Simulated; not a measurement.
## One crystal, many levels of theory: GaN (honeycomb monolayer)

What gap does each level of theory give for GaN (honeycomb monolayer), and in what time?

Program: an electronic-structure code. Level of theory: density functionals, hybrids and G0W0, plane waves, PAW. Results are calculated unless marked as measured.

**1. Set-up**

The cell holds 2 atoms: 1 Ga and 1 N. Cell: a = 3.179 Å, b = 3.179 Å, c = 23.200 Å, α = 90.0°, β = 90.0°, γ = 120.0°. Vacuum lies along c.

The structure was relaxed with PBEsol-D3(BJ). The runs that relaxed it are not among those shown. The Coulomb interaction is cut off across the vacuum.

The logs state that the PAW files were generated under PBE.

**2. PBEsol on the 9×9×1 mesh**

Levels along a band path and on the mesh show where this functional puts the band edges.

This step: DFT, PBEsol, plane waves, PAW; PAW set soft_1.

The input, input.yaml:

```yaml
crystal:
  lattice:
    - [3.1787519589, 0.0, 0.0]
    - [-1.5893759795, 2.7528799488, 0.0]
    - [0.0, 0.0, 23.2]
  atoms:
    - { symbol: Ga, position: [0.3333333333, 0.6666666667, 0.5] }
    - { symbol: "N", position: [0.6666666667, 0.3333333333, 0.5] }
  periodic: [true, true, false]
kpoints:
  mp_grid: { grid: [9, 9, 1] }
  band_path:
    path:
      - [0, 0, 0]
      - [0.5, 0, 0]
      - [0.3333333333333, 0.3333333333333, 0]
      - [0, 0, 0]
    npoints: 10
hamiltonian:
  xc: pbesol
  pseudopotentials: { kind: paw, paw: { folder: soft_1 }, xc_functional: pbe }
scf:
  occupations: { method: fermi_dirac, width: 0.02 }
  n_extra_bands: 4
output:
  eigenvalues: true
  write_density: true
  write_potential: true
  elf: true
  volumetric_format: npy
```

Run with:

```console
$ dft run input.yaml --threads 8 --pin off --max-ram 17510MiB --backend cpu --events-out ev --progress --plain --runs-dir out
```

Numbers of over 12 decimals in the logs are rounded to 6 here.

Output:

```text
scf.n_extra_bands = 4 over 9 filled bands (N_el = 18.0): the run solves 13 bands
Engine: dft, aarch64-unknown-linux-gnu
Pseudopotentials: kind: paw
Pseudopotential: Ga, paw, valence charge 13, recommended cutoff 420 eV (normal), soft_1/Ga.paw
Pseudopotential: N, paw, valence charge 5, recommended cutoff 420 eV (normal), soft_1/N.paw
Functional definition: PBEsol
  exchange = pbesol_x
  correlation = pbesol_c
Crystal: 2 atoms, lattice volume = 203.017 Å³
Basis set: ecut = 420 eV, 3989 PW (Γ)
Bands: 13, of which v1, the nominal top of the filled ones, is band 9 counted from 1 (8 counted from 0)
Symmetry: 12 space group operations
Space group: P-6m2 (ITA 187), of the structure as read, at distance tolerance 5.9e-5 Å
k-points: 12 of 81 (time reversal used)
Non-local potential: Ga, projectors of the file, l = 0: 2, l = 1: 2, l = 2: 3, l = 3: 1
Non-local potential: N, projectors of the file, l = 0: 2, l = 1: 2, l = 2: 1
PAW form: soft (Blöchl's): semilocal exchange-correlation on the pseudo side does not see the compensation charge
PAW frozen core: Ga, regenerated for the run's functional, and the local potential with it (the file was generated under x = pbe(κ = 0.804, μ = 0.219515), c = pbe(β = 0.066725))
PAW frozen core: N, regenerated for the run's functional, and the local potential with it (the file was generated under x = pbe(κ = 0.804, μ = 0.219515), c = pbe(β = 0.066725))
PAW one-centre angular grid: Ga, 590 points (default); XC on 64 Gauss nodes
PAW one-centre angular grid: N, 110 points (default); XC on 64 Gauss nodes
Initial density: superposition of atomic densities (neutral atoms: chi_scale 0, normalization atom)
Initial wavefunctions: pseudopotential atomic-orbital guess
Functional: x = pbesol(κ = 0.804, μ = 0.123457), c = pbesol(β = 0.046)
SCF iter   1: F=—  HF=-4124.590751 eV  |F-HF|=—  |Δ(HF+E_count)|=         —  Δρ=5.95e-2  dr2=9.37e0  ethr=3.10e-3  ⟨swp⟩=8.6  Hψ=1300  notcnv=0
preconditioner: auto → none  [insulator: Δε(μ)=4.419 eV  Ē_g=17.059 eV  σ=0.020 eV  W_gap=1.00  n_scr=12 (ndim 8)  ℏωp=11.1 eV  f_vac=0.785  D(μ)=0.00/eV (n_scr^D=0)  ε∞_Penn≈1.4]
SCF iter   2: F=—  HF=-4122.863819 eV  |F-HF|=—  |Δ(HF+E_count)|=    1.73e0  Δρ=4.50e-2  dr2=3.49e0  ethr=3.10e-3  ⟨swp⟩=4.0  Hψ=525  notcnv=0
SCF iter   3: F=—  HF=-4121.976904 eV  |F-HF|=—  |Δ(HF+E_count)|=   8.87e-1  Δρ=9.50e-3  dr2=1.07e-1  ethr=3.10e-3  ⟨swp⟩=2.9  Hψ=455  notcnv=0
SCF iter   4: F=—  HF=-4121.974026 eV  |F-HF|=—  |Δ(HF+E_count)|=   2.88e-3  Δρ=3.47e-3  dr2=1.93e-2  ethr=5.95e-4  ⟨swp⟩=4.3  Hψ=398  notcnv=0
SCF iter   5: F=—  HF=-4121.962522 eV  |F-HF|=—  |Δ(HF+E_count)|=   1.15e-2  Δρ=1.14e-3  dr2=3.47e-3  ethr=1.07e-4  ⟨swp⟩=3.3  Hψ=427  notcnv=0
SCF iter   6: F=—  HF=-4121.961451 eV  |F-HF|=—  |Δ(HF+E_count)|=   1.07e-3  Δρ=4.47e-4  dr2=3.70e-4  ethr=1.93e-5  ⟨swp⟩=3.2  Hψ=274  notcnv=0
SCF iter   7: F=—  HF=-4121.961375 eV  |F-HF|=—  |Δ(HF+E_count)|=   7.60e-5  Δρ=7.99e-5  dr2=1.35e-5  ethr=2.06e-6  ⟨swp⟩=2.9  Hψ=331  notcnv=0
SCF iter   8: F=—  HF=-4121.961359 eV  |F-HF|=—  |Δ(HF+E_count)|=   1.57e-5  Δρ=1.28e-5  dr2=2.50e-7  ethr=7.50e-8  ⟨swp⟩=3.4  Hψ=341  notcnv=0
SCF iter   9: F=-4121.961359 eV  HF=-4121.961359 eV  |F-HF|=1.39e-8  |Δ(HF+E_count)|=   8.12e-8  Δρ=2.55e-6  dr2=9.81e-9  ethr=5.56e-10  ⟨swp⟩=6.7  Hψ=873  notcnv=0
SCF 1 converged in 9 iterations: F = -4121.961359 eV  dr2 = 9.81e-9
[...]
NSCF: frozen V_eff on 31 k-points
WARN: The output density's exchange-correlation potential varies sharply where the density is thin. Do not read a vacuum level from v_tot or v_xc, or from such a field of the output density. On a cell that repeats whose density bears no net charge and no dipole along the vacuum's axis use v_es (v_loc + v_h of the components); under efield.dipole_correction with no amplitude use v_es + v_field, which holds any externa [...]
SCF converged after 9 iterations
Free energy (F): -4121.961359 eV
Harris-Foulkes:  -4121.961359 eV  (|F-HF|=1.39e-8)
Internal energy: -4121.961359 eV  (E = F + TS)
E sigma→0 (E₀):  -4121.961359 eV
Fermi energy:    -4.206346 eV
--- Per-component energies (eV) ---
  E_band       = -270.907151
  E_kinetic    = 238.879631
  E_local      = -19141.703546  (includes V_loc(G=0)·N_el)
  E_nonlocal   = -54.953807
  E_hartree    = 9624.014114
  E_xc         = -120.341810
  E_vxc        = -129.189359  (∫ρ·V_xc dr)
  E_paw        = -2077.967780  (= ΣΔE_a)
  E_vpaw       = -431.972039  (= ΣTr[D̂ρ^β])
  E_aug_tail   = 0.000615  (compensation charges beyond the density's cutoff)
  E_ewald      = 7409.220146
  E_core_change = 0.891078  (= ΣΔE_core)
  E_smearing   = -0.000000  (= −TS)
  E_closure    = -0.000000  (closes the sum)
  Σ components = -4121.961359   (vs F -4121.961359, Δ=0.00e0)
--- Band table (eV; the first three rows and the last of 12) ---
  k-point 0: bands = [... 5 lower, -17.7846, -8.0811, -5.6261, -5.6261, -3.0368, -0.4600 (-0.4647°), -0.0707, 0.6363]
  k-point 1: bands = [... 5 lower, -17.7211, -7.8796, -6.6348, -5.8847, -2.3399, -0.2922 (-0.2953°), 0.2345, 0.8314]
  k-point 2: bands = [... 5 lower, -17.5103, -8.4376, -7.3140, -6.4825, -1.3023, 0.0543 (0.0539°), 1.0131, 1.3815]
  k-point 11: bands = [... 5 lower, -16.1978, -11.0186, -9.7959, -5.3898, -0.2625, 2.2331, 3.5368, 4.0700]
  ° read free of the cell's end (the report's vacuum.weakly_bound_levels)
```

Wall time 1.5 s (8 threads of Arm Neoverse V1, shared host); peak memory 0.5 GiB; 9.3 s of CPU time.

In the SCF lines HF is the Harris–Foulkes energy and dr2 the Hartree energy of the density residual, in eV; the loop may stop once dr2 is under the threshold and the program's other checks hold. Hψ counts applications of the Hamiltonian.

Numbers from this step:

| Quantity | Value |
| --- | --- |
| filled bands | 9 |
| gap | 2.353 eV |
| valence top at | K |
| conduction bottom at | Γ |
| least direct gap | 2.589 eV |
| cell height | 23.2 Å |
| thickness between outer atoms | 0 Å |
| ionisation potential (top face) | 5.390 eV |
| electron affinity (top face) | 3.037 eV |

Over mesh and path the gap is 2.353 eV, from k = (0.333, 0.333, 0.000) to k = Γ. The least direct gap found is 2.589 eV, at k = Γ. The program's warnings for this run: xc potential rough in thin density.

**3. PBEsol+SOC on the 9×9×1 mesh**

This run has two-component orbitals with spin-orbit coupling.

This step: DFT, PBEsol with spin-orbit coupling, plane waves, PAW; PAW set soft_1.

The input, input.yaml:

```yaml
crystal:
  lattice:
    - [3.1787519589, 0.0, 0.0]
    - [-1.5893759795, 2.7528799488, 0.0]
    - [0.0, 0.0, 23.2]
  atoms:
    - { symbol: Ga, position: [0.3333333333, 0.6666666667, 0.5] }
    - { symbol: "N", position: [0.6666666667, 0.3333333333, 0.5] }
  periodic: [true, true, false]
kpoints:
  mp_grid: { grid: [9, 9, 1] }
  band_path:
    path: [[0.0, 0.0, 0.0], [0.5, 0.0, 0.0], [0.3333333333, 0.3333333333, 0.0]]
    npoints: 1
hamiltonian:
  xc: pbesol
  pseudopotentials: { kind: paw_fr, paw: { folder: soft_1 }, xc_functional: pbe }
scf:
  occupations: { method: fixed }
  n_extra_bands: 8
magnetization:
  noncollinear: true
  spin_orbit: true
output:
  eigenvalues: true
```

Output:

```text
[...]
non-collinear run that drives no moment, with spin-orbit: no starting moment large enough to seed its density (crystal.atoms[].spin), no starting occupations that ask for one, no magnetisation constraint and no magnetic field, so the semilocal B_xc is pinned to zero
Crystal: 2 atoms, lattice volume = 203.017 Å³
Basis set: ecut = 420 eV, 3989 PW (Γ)
Bands: 26, of which v1, the nominal top of the filled ones, is band 18 counted from 1 (17 counted from 0)
Symmetry: 12 space group operations + 12 with time reversal
[...]
k-points: 12 of 81 (time reversal used)
Projection manifold: j_resolved (fully-relativistic pseudo-atomic orbitals)
[...]
Magnetization: |M| = 0.0000 μB,  M = (+0.0000, +0.0000, +0.0000) μB
Absolute magnetization: 0.0000 μB (∫|m|)
  site 0: m = (+0.0000, +0.0000, +0.0000) μB, |m| = 0.0000 μB  (R = 0.76 Å)
  site 1: m = (+0.0000, +0.0000, +0.0000) μB, |m| = 0.0000 μB  (R = 0.76 Å)
Free energy (F): -4122.037790 eV
[...]
Internal energy: -4122.037790 eV  (E = F + TS)
E sigma→0 (E₀):  -4122.037790 eV
Fermi energy:    -5.385930 eV
[...]
--- Band table (eV; the first three rows and the last of 12) ---
  k-point 0: bands = [... 14 lower, -5.6319, -5.6319, -5.6210, -5.6210, -3.0365, -3.0365, -0.4600 (-0.4648°), -0.4600 (-0.4648°), ... 4 higher]
  k-point 1: bands = [... 14 lower, -6.6350, -6.6350, -5.8849, -5.8849, -2.3399, -2.3399, -0.2923 (-0.2954°), -0.2923 (-0.2954°), ... 4 higher]
  k-point 2: bands = [... 14 lower, -7.3147, -7.3147, -6.4828, -6.4828, -1.3024, -1.3024, 0.0540 (0.0536°), 0.0540 (0.0536°), ... 4 higher]
  k-point 11: bands = [... 14 lower, -9.8298, -9.7641, -5.3936, -5.3859, -0.2651, -0.2639, 2.2290, 2.2374, ... 4 higher]
  ° read free of the cell's end (the report's vacuum.weakly_bound_levels)
[key lines of the parts left out:]
SCF converged after 8 iterations
```

It took 4 s on 8 threads; peak memory 1.1 GiB.

Numbers from this step:

- gap: 2.349 eV
- valence top at: K
- conduction bottom at: Γ
- least direct gap: 2.585 eV
- cell height: 23.2 Å
- thickness between outer atoms: 0 Å
- ionisation potential (top face): 5.386 eV
- electron affinity (top face): 3.036 eV

Over mesh and listed points the gap is 2.349 eV, from k = (0.333, 0.333, 0.000) to k = Γ. The least direct gap found is 2.585 eV, at k = Γ. PBEsol+SOC against PBEsol: 2.349 − 2.353 = −0.004 eV, with the same mesh, set of files (read in its fully relativistic form for the spin-orbit run) and cutoff, and both edges at the same k points. The spin-orbit run sees mesh and listed points alone, so its gap is an upper bound: the coupling can move an edge off these points, the more so as this crystal has no centre of inversion, and the change over the zone, its sign included where it is small, is not known.

**4. HSE06 on the 6×6×1 mesh**

HSE06 mixes in a quarter of exact exchange at short range.

This step: DFT, HSE06, plane waves, PAW; PAW set soft_1.

input.yaml, the sections that differ from step 3:

```yaml
kpoints:
  mp_grid: { grid: [6, 6, 1] }
  band_path:
    path: [[0.0, 0.0, 0.0], [0.5, 0.0, 0.0], [0.3333333333, 0.3333333333, 0.0]]
    npoints: 1
hamiltonian:
  xc: hse06
  pseudopotentials: { kind: paw, paw: { folder: soft_1 } }
scf:
  occupations: { method: fixed }
  n_extra_bands: 4
# crystal, output: as in step 3
# magnetization: removed
```

Output:

```text
[...]
davidson cushion auto → on  (no smearing: the cushion is to keep the highest requested band from converging to the state above it; pin scf.eigensolver.cushion to override)
Crystal: 2 atoms, lattice volume = 203.017 Å³
Basis set: ecut = 420 eV, 3989 PW (Γ)
Bands: 13, of which v1, the nominal top of the filled ones, is band 9 counted from 1 (8 counted from 0)
Symmetry: 12 space group operations
[...]
k-points: 7 of 36 (time reversal used)
[...]
--- Band table (eV; the first three rows and the last of 7) ---
  k-point 0: bands = [... 5 lower, -20.1853, -8.8214, -6.1772, -6.1772, -2.4142, -0.3258, 0.0772, 0.7360]
  k-point 1: bands = [... 5 lower, -19.9823, -8.3454, -8.1220, -6.7384, -1.2754, 0.1016, 0.7503, 1.1962]
  k-point 2: bands = [... 5 lower, -19.3259, -11.0206, -7.7136, -7.1655, 0.2684, 0.5929, 2.2108, 2.4309]
  k-point 6: bands = [... 5 lower, -18.3701, -11.8128, -10.5644, -5.9915, 0.5153, 3.2977, 4.0483, 4.8342]
  the weakly bound empty levels are not read free of the cell's end (exact_exchange)
[key lines of the parts left out:]
Free energy (F): -4167.601817 eV
Fermi energy:    -5.991466 eV
```

Elapsed: 15 s, on 8 threads; peak memory 2.1 GiB.

This step gave:

- gap: 3.577 eV
- valence top at: K
- conduction bottom at: Γ
- least direct gap: 3.763 eV
- ionisation potential (top face): 5.991 eV
- electron affinity (top face): 2.414 eV
- exact-exchange fraction: 0.25

Over mesh and listed points the gap is 3.577 eV, from k = (0.333, 0.333, 0.000) to k = Γ. The least direct gap found is 3.763 eV, at k = Γ. HSE06 against PBEsol: 3.577 − 2.353 = +1.224 eV. The runs also differ in mesh (9×9×1 and 6×6×1), so how much of this comes from the functional alone is not known.

**5. G0W0@PBEsol, 6×6×1 mesh, 299 empty bands, screening to 75 eV, PAW set soft_1 files**

G0W0 replaces the xc potential by a self-energy built once from the orbitals of the start. Levels are corrected in the window of bands that the input names, at points of the mesh.

This step: G0W0 on PBEsol, plane waves, PAW; PAW set soft_1.

The input, input.yaml:

```yaml
crystal:
  lattice:
    - [3.1787519589, 0.0, 0.0]
    - [-1.5893759795, 2.7528799488, 0.0]
    - [0.0, 0.0, 23.2]
  atoms:
    - { symbol: Ga, position: [0.3333333333, 0.6666666667, 0.5] }
    - { symbol: "N", position: [0.6666666667, 0.3333333333, 0.5] }
  periodic: [true, true, false]
kpoints:
  mp_grid: { grid: [6, 6, 1] }
hamiltonian:
  xc: pbesol
  pseudopotentials: { kind: paw, paw: { folder: soft_1 }, xc_functional: pbe }
scf:
  occupations: { method: fixed }
  convergence: { dr2_threshold: 1.0e-10 }
gw:
  n_empty_bands: 299
  ecut_chi: 75.0
  qp_bands: [v2, c2]
  qp_kpoints: band_edges
  screening: { model: contour_deformation }
```

Output:

```text
[...]
Crystal: 2 atoms, lattice volume = 203.017 Å³
Basis set: ecut = 420 eV, 3989 PW (Γ)
Bands: 13, of which v1, the nominal top of the filled ones, is band 9 counted from 1 (8 counted from 0)
Symmetry: 12 space group operations
[...]
k-points: 7 of 36 (time reversal used)
[...]
5    11      1.0178    -8.4638    -3.7140   -13.4760  0.7723     2.3785     2.3158  root
     6     8     -9.7909   -20.2172     3.7763   -15.3927  0.7035   -10.8893   -10.8391  root
     6     9     -5.3850   -21.1702     3.0440   -17.1578  0.7388    -6.3808    -6.3534  root
     6    10     -0.2609    -5.3374    -3.5377    -9.9259  0.7941     0.8222     0.7899  root
     6    11      2.2372    -9.4475    -4.4126   -15.3048  0.7358     3.7943     3.6818  root ?
[key lines of the parts left out:]
SCF converged after 10 iterations
Free energy (F): -4121.957647 eV
Fermi energy:    -5.385036 eV
```

Run time: 35 s. Hardware: 8 threads; peak memory 2.9 GiB; 4.3 min of CPU time.

This step gave:

```yaml
bands_summed: 308
plane_waves_in_the_screening_matrix: 297
g0w0_gap_over_the_corrected_points: 4.410 eV
k_of_the_valence_top: 0.3333, 0.3333, 0
k_of_the_conduction_bottom: 0, 0, 0
starting_gap_on_the_mesh: 2.351 eV
z_at_the_valence_top: 0.7388
z_at_the_conduction_bottom: 0.8072
least_direct_g0w0_gap_over_the_corrected_points: 4.646 eV
```

Over all 7 irreducible mesh points the G0W0 gap is 4.410 eV, from k = (0.333, 0.333, 0.000) to k = Γ. The PBEsol gap of this run on the mesh is 2.351 eV. The two states that bound the G0W0 gap lie that far apart at the start, so the correction of the gap is 4.410 − 2.351 = +2.059 eV. The program marks 1 of the 28 corrected levels as in doubt (energies apart), neither edge state among them.

**6. Gap and time by level**

Each gap is the least one over the points named; times are wall times on shared hosts, not benchmarks. A G0W0 time includes the run's own self-consistent start. Runs with listed points see these and the mesh alone, so an edge that moves elsewhere is missed. Rows marked * are further runs, not shown as steps, whose inputs differ from the G0W0 step on the same start in the columns given; solver thresholds can differ too.

| level | mesh | files, cutoff | bands summed, screening | points | gap (eV) | valence top | conduction bottom | least direct gap (eV) | time |
| --- | --- | --- | --- | --- | --- | --- | --- | --- | --- |
| PBEsol | 9×9×1 | soft_1 PAW, 420 eV | - | mesh and path | 2.353 | (0.333, 0.333, 0.000) | Γ | 2.589 | 1.5 s |
| PBEsol+SOC | 9×9×1 | soft_1 PAW, 420 eV | - | mesh and listed points | 2.349 | (0.333, 0.333, 0.000) | Γ | 2.585 | 4 s |
| HSE06 | 6×6×1 | soft_1 PAW, 420 eV | - | mesh and listed points | 3.577 | (0.333, 0.333, 0.000) | Γ | 3.763 | 15 s |
| G0W0@PBEsol* | 6×6×1 | soft_1 PAW, 420 eV | 130, 41 eV | all 7 irreducible mesh points | 4.274 | (0.333, 0.333, 0.000) | Γ | 4.467 | 8 s |
| G0W0@PBEsol | 6×6×1 | soft_1 PAW, 420 eV | 308, 75 eV | all 7 irreducible mesh points | 4.410 | (0.333, 0.333, 0.000) | Γ | 4.646 | 35 s |

**7. Results**

```json
{
 "PBEsol, over mesh and path": "2.353 eV",
 "PBEsol+SOC, over mesh and listed points": "2.349 eV",
 "HSE06, over mesh and listed points": "3.577 eV",
 "G0W0@PBEsol (308 bands, 6×6×1), over all 7 irreducible mesh points": "4.410 eV",
 "known limits": "finite bands, screening cutoff and k mesh; no spin-orbit coupling in G0W0; d shells not analysed"
}
```

The rows run from 2.349 eV (PBEsol+SOC) to 4.410 eV (G0W0@PBEsol (308 bands, 6×6×1)). They differ in mesh, bands and screening cutoff of G0W0 and the points over which the gap was sought as well as in level, so only pairs that share these are like for like. PBEsol+SOC against PBEsol: 2.349 − 2.353 = −0.004 eV, with the same mesh, set of files (read in its fully relativistic form for the spin-orbit run) and cutoff, and both edges at the same k points. The spin-orbit run sees mesh and listed points alone, so its gap is an upper bound: the coupling can move an edge off these points, the more so as this crystal has no centre of inversion, and the change over the zone, its sign included where it is small, is not known. G0W0@PBEsol (308 bands, 6×6×1) moves the gap of its own start on the mesh by 4.410 − 2.351 = +2.059 eV, between the same two levels. Both edges that PBEsol shows over mesh and path lie at k points where levels were corrected. Levels at other points were not corrected, so a lower G0W0 gap elsewhere in the zone is not ruled out. What spin-orbit coupling does to the G0W0 levels was not computed, so no sum with the G0W0 gap is formed. For G0W0@PBEsol: from 130 bands and 41 eV to 308 bands and 75 eV the gap moves by 4.410 − 4.274 = +0.136 eV; bands and screening cutoff rise together, so their parts are not told apart. Two runs can't test a law of convergence, so the limit is not known. For G0W0@PBEsol (308 bands, 6×6×1): the program marks 1 of the 28 corrected levels as in doubt (energies apart), neither edge state among them. The G0W0 runs are scalar-relativistic. One-shot GW is known to converge slowly in bands for compounds with shallow d shells. The cell holds Ga; the filling of the d shell and its place against the gap were not analysed here. No pair of G0W0 runs that differ in the mesh alone is shown (6×6×1 is a supercell whose nearest images lie 19 Å apart), so the error from the mesh is not known here. G0W0 is shown with one set of atomic data (soft_1 PAW), so the error from the files is not known here.

[Paths, hosts, dates, memory and timing lines, banners, echoed tables and standing remarks are left out of the program output.]

[Logs are printed without paths, hosts, clocks, repeated set-up lines and the standing remarks that a program may print on its own settings, such as how far it seeks lower states.]

[Runs of the session that timed out or met a known fault of the program may be left out.]

[Cells called generated may have been cut or substituted from an entry of the Crystallography Open Database or the Materials Project.]

[Hosts, paths, dates, database ids (printed as entryN), source tags and the programs' standing remarks are cut or masked in the printed files.]
